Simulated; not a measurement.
# LuTlTeSe (built on the sites of a database entry of LuTlSe2): vibrational entropy S against temperature, fitted and tested on a withheld row

System: LuTlTeSe (built on the sites of a database entry of LuTlSe2), 1 Lu, 1 Tl, 1 Te and 1 Se in the cell, space group R3m. Cell as run: a = 8.189, b = 8.189, c = 8.189 Å, angles 29.4, 29.4, 29.4°, 4 atoms. From the study “LuTlTeSe (built on the sites of a database entry of LuTlSe2): from the cell to its phonons”.

Method: DFT PBEsol, scalar-relativistic, plane waves, PAW. Settings shared by all rows: cutoff 420 eV, 6×6×6 k-mesh, 2×2×2 q-mesh, fixed occupations. The program's warnings: phonon interpolation lacks quadrupole term. Without the field, the optical modes at Γ span 44 to 151 cm⁻¹. With the macroscopic field of the longitudinal modes the top of the zone-centre spectrum lies at 174 cm⁻¹, against 151 cm⁻¹ without it. The q mesh stands for a supercell only 8.3 Å across, so branches between the solved wavevectors are rough. Spin-orbit coupling is left out, which can matter for the heavy elements here. The starting cell was built on a prototype and not taken from a measurement, so the phase need not exist.

Harmonic thermodynamic functions per atom, from the density of states. Interpolated from a 2×2×2 q mesh, rough between the solved points.

The table, with one value held back:

| temperature (K) | vibrational entropy S (J/mol-atom/K) |
| --- | --- |
| 0 | 0.00 |
| 50 | 10.98 |
| 100 | 23.80 |
| 200 | 39.68 |
| 300 | 49.52 |
| 400 | 56.59 |
| 500 | 62.11 |
| 600 | 66.63 |
| 700 | 70.46 |
| 800 | 73.78 |
| 900 | 76.72 |
| 1000 | ? |

Q: Fit the rows given and predict the vibrational entropy S at temperature = 1000 K.

**Law.** At high temperature the harmonic entropy is S = 3R [ln(T/θ₀) + 1] + b/T², with kθ₀ the geometric mean of ħω, so S − 3R ln T is a straight line in 1/T² (3R = 24.943 J/(mol K), T in K). Only rows from 300 K up are used. In symbols, S − 3R ln T = c0 + c1 (10⁴/T²), with vibrational entropy S in J/mol-atom/K.

**Fit.** Least squares on 7 rows: the means are 0.0413953 for 10⁴/T² and -92.9003 for S − 3R ln T; the sums about the means are Sxx = 0.00744136 and Sxy = 0.0156961. So c1 = Sxy/Sxx = 2.1093 and c0 = -92.9003 − c1 × 0.0413953 = -92.9876.

| temperature (K) | 10⁴/T² | S − 3R ln T | computed | fit | computed − fit |
| --- | --- | --- | --- | --- | --- |
| 300 | 0.11111 | -92.7517 | 49.52 | 49.518 | 0.002 |
| 400 | 0.0625 | -92.8575 | 56.59 | 56.592 | -0.002 |
| 500 | 0.04 | -92.9035 | 62.11 | 62.110 | 0.000 |
| 600 | 0.027778 | -92.9312 | 66.63 | 66.632 | -0.002 |
| 700 | 0.020408 | -92.9462 | 70.46 | 70.462 | -0.002 |
| 800 | 0.015625 | -92.9569 | 73.78 | 73.782 | -0.002 |
| 900 | 0.012346 | -92.9549 | 76.72 | 76.713 | 0.007 |

The intercept is 3R (1 − ln θ₀), so θ₀ = exp(1 − c0/3R) = 113 K, or 78.6 cm⁻¹.

**Prediction.** At temperature = 1000 K, 10⁴/T² = 0.01, the fit gives S − 3R ln T = -92.9665, so the law predicts 79.336 J/mol-atom/K. The computed value is 79.34 J/mol-atom/K, within one unit of its last digit of the prediction. The row lies beyond the fitted rows, so this is an extrapolation.

Run time: 5.7 min on 8 threads of Arm Neoverse V2, shared host (DFPT phonons, PBEsol, LuTlTeSe, 4 atoms, k-mesh 6×6×6, cutoff 420 eV, q-mesh 2×2×2).

[Hosts, paths, dates, database ids (printed as entryN), source tags and the programs' standing remarks are cut or masked in the printed files.]
